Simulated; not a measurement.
# Scatterers in a linear Li chain, part 2 of 4

Which defect blocks the current most, and in which spin?

DFT LDA, plane waves, PAW; relaxation of a chain's period (the session's first sound run).

So far. Step 2 (The relaxed wire): The cell's length comes to 2.991 Å with no moment. That is +26 % against the start, more than a small adjustment.

## (3) The wire at its relaxed period

This step: DFT LDA, plane waves, PAW; channels and complex bands of a perfect chain.

At the relaxed period the Bloch states of the perfect chain are found at each energy: those that move forward count the open channels, and those that decay describe how a disturbance dies away inside the wire itself. An energy step of 0.035 eV is under the 0.039 eV that the program asks for its thermal average at 300 K.

input.yaml reads:

```yaml
crystal:
  lattice:
    - [7.5, 0.0, 0.0]
    - [0.0, 7.5, 0.0]
    - [0.0, 0.0, 2.99088]
  atoms:
    - { symbol: Li, position: [0.5, 0.5, 0.0] }
kpoints:
  mp_grid: { grid: [1, 1, 27] }
scf:
  occupations: { method: fermi_dirac, width: 0.05 }
hamiltonian:
  xc: lda
output:
  transmission:
    e_range: [-2, 2]
    de: 0.035
    kmesh: [1, 1]
    reduced_basis: true
    leads: [[0, 0]]
```

Launch:

```sh
dft run input.yaml --threads 4 --pin off --max-ram 8192MiB --backend cpu --events-out ev --progress --plain --runs-dir out
```

Numbers of over 12 decimals in the logs are rounded to 6 here.

What it wrote:

```text
[...]
Crystal: 1 atoms, lattice volume = 168.237 Å³
Basis set: ecut = 420 eV, 3289 PW (Γ)
Bands: 6, of which v1, the nominal top of the filled ones, is band 2 counted from 1 (1 counted from 0)
Symmetry: 16 space group operations
[...]
k-points: 14 of 27
[...]
SCF iter   1: F=—  HF=-200.591065 eV  |F-HF|=—  |Δ(HF+E_count)|=         —  Δρ=1.71e-3  dr2=1.06e-2  ethr=1.77e-3  ⟨swp⟩=4.2  Hψ=684  notcnv=0
[...]
SCF iter   6: F=-200.587737 eV  HF=-200.587737 eV  |F-HF|=6.61e-10  |Δ(HF+E_count)|=   1.96e-8  Δρ=7.82e-7  dr2=1.92e-9  ethr=3.33e-9  ⟨swp⟩=3.1  Hψ=387  notcnv=0
SCF 1 converged in 6 iterations: F = -200.587737 eV  dr2 = 1.92e-9
[...]
transmission: 4 of 24 steps passed
transmission: 8 of 24 steps passed
[...]
transmission: 24 of 24 steps passed
SCF converged after 6 iterations
Free energy (F): -200.587737 eV
[...]
Internal energy: -200.581853 eV  (E = F + TS)
E sigma→0 (E₀):  -200.584795 eV
Entropy (-TS):   -0.005884 eV (-5.884 meV/atom)
Fermi energy:    -2.851346 eV
[...]
--- Band table (eV; the first three rows and the last of 14) ---
[...]
--- Transmission ---
  basis      : 497 plane waves across, 4 finite elements along
  points     : 1, standing for a mesh of 1 x 1
  filling    : by the input's occupations and mesh, since the crystals that have channels conduct as metals do. If one of these is a semiconductor, that mesh has misplaced its level
  energies   : 115 from -2.000000 to 1.990000 eV about the Fermi level, 0.035000 eV apart; the leads are filled to 0.000000 eV, and channels, transmission and decay are at -0.005000 eV
  crystal 0  : Li1, at the sites [0, 0], period 2.9909 Å: whole cells are its period
    offset         : up to 0.0000 Å between an atom of the period and one for which it stands
    filled         : 7.8 meV over the level at which it is neutral
    channels       : 1.000000e0 a spin
    conductance    : 1.3774e14 S/m² at 300 K; may be off by some 0.0 % by where its bands' edges are placed, 0.0 % from the distance to neutral
```

The job ended after 6.2 s (4 threads of Intel Xeon Platinum 8259CL at 2.50GHz (Skylake/Cascade Lake), shared host; peak memory 0.43 GiB; 21 s of CPU time).

This step gave:

```yaml
energy_at_zero_smearing: -200.5848 eV
channels_at_the_energy_nearest_the_fermi_level_one_spin: 1
conductance_of_the_lead_as_this_run_defines_it: 1.0000 G₀
band_gap: 0 eV
```

The open channels of the lead, one spin by energy, zero at the Fermi level:

energy (eV), open channels of the lead, one spin and a bar:
```
    -2.00       0.00 
    -1.90       0.00 
    -1.79       0.00 
    -1.69       0.00 
    -1.58       0.00 
    -1.48       0.00 
    -1.37       0.00 
    -1.23       0.00 
    -1.12       0.00 
    -1.02       0.00 
    -0.92       0.00 
    -0.81       0.00 
    -0.70       1.00 ###############
    -0.60       1.00 ###############
    -0.49       1.00 ###############
    -0.39       1.00 ###############
    -0.28       1.00 ###############
    -0.18       1.00 ###############
    -0.07       1.00 ###############
    -0.01       1.00 ###############
     0.07       1.00 ###############
     0.17       1.00 ###############
     0.28       1.00 ###############
     0.38       1.00 ###############
     0.48       1.00 ###############
     0.59       1.00 ###############
     0.69       1.00 ###############
     0.80       1.00 ###############
     0.91       1.00 ###############
     1.01       1.00 ###############
     1.11       1.00 ###############
     1.22       1.00 ###############
     1.36       0.00 
     1.47       0.00 
     1.57       0.00 
     1.68       0.00 
     1.78       2.00 ##############################
     1.89       2.00 ##############################
     1.99       2.00 ##############################
```

The slowest values at each energy, most degenerate partners merged, listed up to 1.5 1/Å. Im kz of the slowest decaying states against energy, zero at the Fermi level:

```tsv
energy (eV)	decay 1 (Å⁻¹)	decay 2 (Å⁻¹)	decay 3 (Å⁻¹)	decay 4 (Å⁻¹)
-2.000	0.643	0.997	1.22	1.24
-1.790	0.588	0.969	1.20	1.21
-1.615	0.536	0.945	1.18	1.19
-1.405	0.467	0.915	1.16	1.16
-1.195	0.384	0.884	1.13	1.14
-0.985	0.275	0.852	1.11	1.11
-0.810	0.123	0.824	1.08	1.09
-0.600	0.789	1.06	1.06	1.29
-0.390	0.753	1.03	1.03	1.27
-0.215	0.722	1	1.01	1.25
-0.005	0.682	0.968	0.984	1.23
0.205	0.640	0.935	0.956	1.20
0.415	0.594	0.901	0.927	1.18
0.590	0.554	0.871	0.902	1.16
0.800	0.501	0.834	0.870	1.14
1.010	0.441	0.795	0.838	1.11
1.185	0.385	0.761	0.810	1.09
1.395	0.0654	0.303	0.717	0.776
1.605	0.145	0.189	0.671	0.739
1.815	0.184	0.621	0.701	1.01
```

By hand: the program gives 1.3774 × 10^14 S/m² over the cell's cross-section of 56.25 Å² = 5.625 × 10^-19 m², so one cell conducts 7.748 × 10^-5 S. Divided by G0 = 2e²/h = 7.748 × 10^-5 S this is 1.000 G0, a resistance of 12.9 kΩ.

At the computed energy nearest the Fermi level there are 1 channel a spin, and the thermal average gives 1.000 G₀.

## (4) Relaxation of the scattering region, 15 atoms

This step: DFT LDA, plane waves, PAW; relaxation of a junction in a chain, ends held.

System of this step: linear Li chain, CN placed at the side, top site. The cell holds 15 atoms: 13 Li, 1 C and 1 N. Cell: a = 7.500 Å, b = 7.500 Å, c = 38.881 Å, α = 90.0°, β = 90.0°, γ = 90.0°. Regions: held atoms, 7 atoms (7 Li); free atoms, 8 atoms (6 Li, 1 C and 1 N). Vacuum lies along a and b. The structure's axis is c.

8 atoms at the defect are free to relax, while 7 stay where the perfect chain has them, so that the ends still repeat as a lead.

input.yaml reads:

```yaml
crystal:
  lattice:
    - [7.5, 0.0, 0.0]
    - [0.0, 7.5, 0.0]
    - [0.0, 0.0, 38.88144]
  atoms:
    - { symbol: Li, position: [0.5, 0.5, 0.0] }
    - { symbol: Li, position: [0.5, 0.5, 0.076923077] }
    - { symbol: Li, position: [0.5, 0.5, 0.153846154] }
    - { symbol: Li, position: [0.5, 0.5, 0.230769231] }
    - { symbol: Li, position: [0.5, 0.5, 0.307692308] }
    - { symbol: Li, position: [0.5, 0.5, 0.384615385] }
    - { symbol: Li, position: [0.5, 0.5, 0.461538462] }
    - { symbol: Li, position: [0.5, 0.5, 0.538461538] }
    - { symbol: Li, position: [0.5, 0.5, 0.615384615] }
    - { symbol: Li, position: [0.5, 0.5, 0.692307692] }
    - { symbol: Li, position: [0.5, 0.5, 0.769230769] }
    - { symbol: Li, position: [0.5, 0.5, 0.846153846] }
    - { symbol: Li, position: [0.5, 0.5, 0.923076923] }
    - { symbol: C, position: [0.5, 0.76384, 0.461538462] }
    - { symbol: "N", position: [0.5, 0.91984, 0.461538462], spin: 0.3 }
magnetization:
  spin_polarized: true
kpoints:
  mp_grid: { grid: [1, 1, 2] }
scf:
  occupations: { method: fermi_dirac, width: 0.05 }
hamiltonian:
  xc: lda
relax:
  constraints: [{ sites: [0, 1, 2, 3, 10, 11, 12] }]
  f_tol: 0.03
  max_steps: 40
```

What it wrote:

```text
Warning: crystal.symmetry: narrowed to the stabiliser of the relax constraints — unitary ops 4 → 2; lowered at sites 3, 9 (the operations that carried what is held of a site onto what its image site leaves free; the constrained walk keeps no symmetry that its constraints do not admit)
Engine: dft, x86_64-unknown-linux-gnu
Pseudopotentials: kind: paw
Pseudopotential: Li, paw, valence charge 3, recommended cutoff 420 eV (normal), Li.paw
Pseudopotential: C, paw, valence charge 4, recommended cutoff 420 eV (normal), C.paw
Pseudopotential: N, paw, valence charge 5, recommended cutoff 420 eV (normal), N.paw
Functional definition: SPW92
  exchange = slater_x
  correlation = pw_c
Crystal: 15 atoms, lattice volume = 2187.081 Å³
Basis set: ecut = 420 eV, 42761 PW (Γ)
Bands: 40, of which v1, the nominal top of the filled ones, is band 24 counted from 1 (23 counted from 0)
Symmetry: 2 space group operations
k-points: 2
Non-local potential: Li, projectors of the file, l = 0: 3, l = 1: 2, l = 2: 1
Non-local potential: C, projectors of the file, l = 0: 2, l = 1: 2, l = 2: 1
Non-local potential: N, projectors of the file, l = 0: 2, l = 1: 2, l = 2: 1
PAW form: soft (Blöchl's): semilocal exchange-correlation on the pseudo side does not see the compensation charge
PAW frozen core: C, regenerated for the run's functional, and the local potential with it (the file was generated under x = pbe(κ = 0.804, μ = 0.219515), c = pbe(β = 0.066725))
PAW frozen core: N, regenerated for the run's functional, and the local potential with it (the file was generated under x = pbe(κ = 0.804, μ = 0.219515), c = pbe(β = 0.066725))
PAW one-centre angular grid: Li, 110 points (default); XC on 64 Gauss nodes
PAW one-centre angular grid: C, 110 points (default); XC on 64 Gauss nodes
PAW one-centre angular grid: N, 110 points (default); XC on 64 Gauss nodes
Initial density: superposition of atomic densities (neutral atoms: chi_scale 0, normalization atom)
Starting moments: Σ|m| = 0.3 μB on 1 of 15 sites
Initial wavefunctions: pseudopotential atomic-orbital guess
Functional: x = slater, c = lda
SCF iter   1: F=—  HF=-3228.127994 eV  |F-HF|=—  |Δ(HF+E_count)|=         —  Δρ=1.51e-2 (↑1.51e-2 ↓1.34e-2)  dr2=8.12e1  dr2_m=1.02e-1  M=0.680 μB ∫|m|=0.744 μB  β_m=1.00  ethr=3.10e-3  ⟨swp⟩=16.5  Hψ=1194  notcnv=0  defer=4
preconditioner: auto → Resta (q_TF=auto, 1.444 Å⁻¹)  ε∞=3.4  [insulator: Δε(μ)=0.124 eV  Ē_g=1.762 eV  σ=0.050 eV  W_gap=0.55  n_scr=120 (ndim 8)  ℏωp=2.8 eV  f_vac=0.346  D(μ)=16.95/eV (n_scr^D=58)  ε∞_Penn≈3.4]
spin=Collinear: Resta preconditioning applied to the charge; magnetization (m = ρ↑ − ρ↓) channel mixes plain (no charge-response kernel on spin).
[...]
Magnetization: -0.0000 μB (24.0000 up, 24.0000 down)
Absolute magnetization: 0.0003 μB (∫|ρ↑−ρ↓|, with the PAW one-centre terms)
Spin contamination: 0.0000 ħ² per cell (⟨S²⟩ above its minimum at these occupations)
Per-site moments (μB) at R_I (Å): [(-3.0843248423487937e-6, 1.233738), (7.681796116867035e-6, 1.233738), (6.9045189037039e-6, 1.233738), (1.904699036457044e-6, 1.233738), (1.3776735853478377e-7, 1.289972), (-7.750994483728146e-9, 0.781524), (6.948409717050633e-8, 0.803103), (2.017318626534984e-8, 0.787000), (2.0495723495372715e-8, 1.308004), (-5.2575952793262735e-6, 1.219609), (-2.7769290866237338e-6, 1.219609), (-1.2642449861282032e-5, 1.233738), (4.683669081984941e-6, 1.233738), (8.080354364793129e-8, 0.489584), (1.526235049339342e-7, 0.489584)]
Free energy (F): -3225.809982 eV
Harris-Foulkes:  -3225.809982 eV  (|F-HF|=2.96e-10)
Internal energy: -3225.777445 eV  (E = F + TS)
E sigma→0 (E₀):  -3225.793713 eV
Entropy (-TS):   -0.032537 eV (-2.169 meV/atom)
Fermi energy:    -2.400592 eV
--- Per-component energies (eV) ---
  E_band       = -1446.263403
  E_kinetic    = 469.647072
  E_local      = -5172.780003  (includes V_loc(G=0)·N_el)
  E_nonlocal   = -352.635093
  E_hartree    = 2028.515929
  E_xc         = -213.691628
  E_vxc        = -274.060108  (∫ρ·V_xc dr)
  E_paw        = -449.240164  (= ΣΔE_a)
  E_vpaw       = -173.467709  (= ΣTr[D̂ρ^β])
  E_aug_tail   = 0.000262  (compensation charges beyond the density's cutoff)
  E_ewald      = 464.263304
  E_core_change = 0.142877  (= ΣΔE_core)
  E_smearing   = -0.032537  (= −TS)
  E_closure    = -0.000000  (closes the sum)
  Σ components = -3225.809982   (vs F -3225.809982, Δ=0.00e0)
--- Forces (eV/Å), atoms counted from 1 ---
  atom   1  Li     0.00000000    -0.00021320     0.08107563
  atom   2  Li     0.00000000     0.00019206    -0.10055213
  atom   3  Li     0.00000000    -0.00146699     0.18877738
  atom   4  Li     0.00000000     0.00321413    -0.07145798
  atom   5  Li     0.00000000    -0.00023195    -0.00656360
  atom   6  Li     0.00000000    -0.00261697    -0.00574520
  atom   7  Li     0.00000000     0.00164439    -0.00434308
  atom   8  Li     0.00000000    -0.00057513    -0.00928494
[...]
atom  12  Li     0.00000000     0.07891416     0.10191504
  atom  13  Li     0.00000000    -0.01079259    -0.09154723
  atom  14  C      0.00000000    -0.00449561    -0.00422659
  atom  15  N      0.00000000     0.00399022    -0.01113870
  max |Σ_I F_I| component: 7.75e-6 eV/Å
--- Band table (eV) ---
  k-point 0 ↑: bands = [... 20 lower, -3.0956, -3.0586, -2.8786, -2.5630, -2.2361, -1.9996, -1.7871, -1.6281, ... 12 higher]
  k-point 1 ↑: bands = [... 20 lower, -3.0976, -3.0561, -2.8797, -2.5615, -2.2411, -1.9834, -1.8155, -1.6006, ... 12 higher]
  k-point 0 ↓: bands = [... 20 lower, -3.0955, -3.0586, -2.8786, -2.5630, -2.2360, -1.9996, -1.7871, -1.6281, ... 12 higher]
  k-point 1 ↓: bands = [... 20 lower, -3.0976, -3.0561, -2.8797, -2.5616, -2.2411, -1.9834, -1.8155, -1.6006, ... 12 higher]
End of that report.
Error: geometry relaxation did not converge after 40 steps: max|allowed force component| = 8.42e-2 eV/Å (threshold 3.0e-2). Raise `relax.max_steps` over both its present limit and 40, loosen `relax.f_tol`, or start from a geometry closer to equilibrium. Where this run's directory can be resumed (`checkpoint.write`), a resume goes on for up to `relax.max_steps` more
```

Run time: 13 min. Hardware: 4 threads; peak memory 2.4 GiB.

The run stopped before the relaxation met all its tests.

The program's message: “Error: geometry relaxation did not converge after 40 steps: max|allowed force component| = 8.42e-2 eV/Å (threshold 3.0e-2). Raise `relax.max_steps` over both its present limit and 40, loosen `relax.f_ …”

(Continued in part 3 of 4.)

[Logs are printed without paths, hosts, clocks, repeated set-up lines and the standing remarks that a program may print on its own settings, such as how far it seeks lower states.]

[Hosts, paths, dates, database ids (printed as entryN), source tags and the programs' standing remarks are cut or masked in the printed files.]
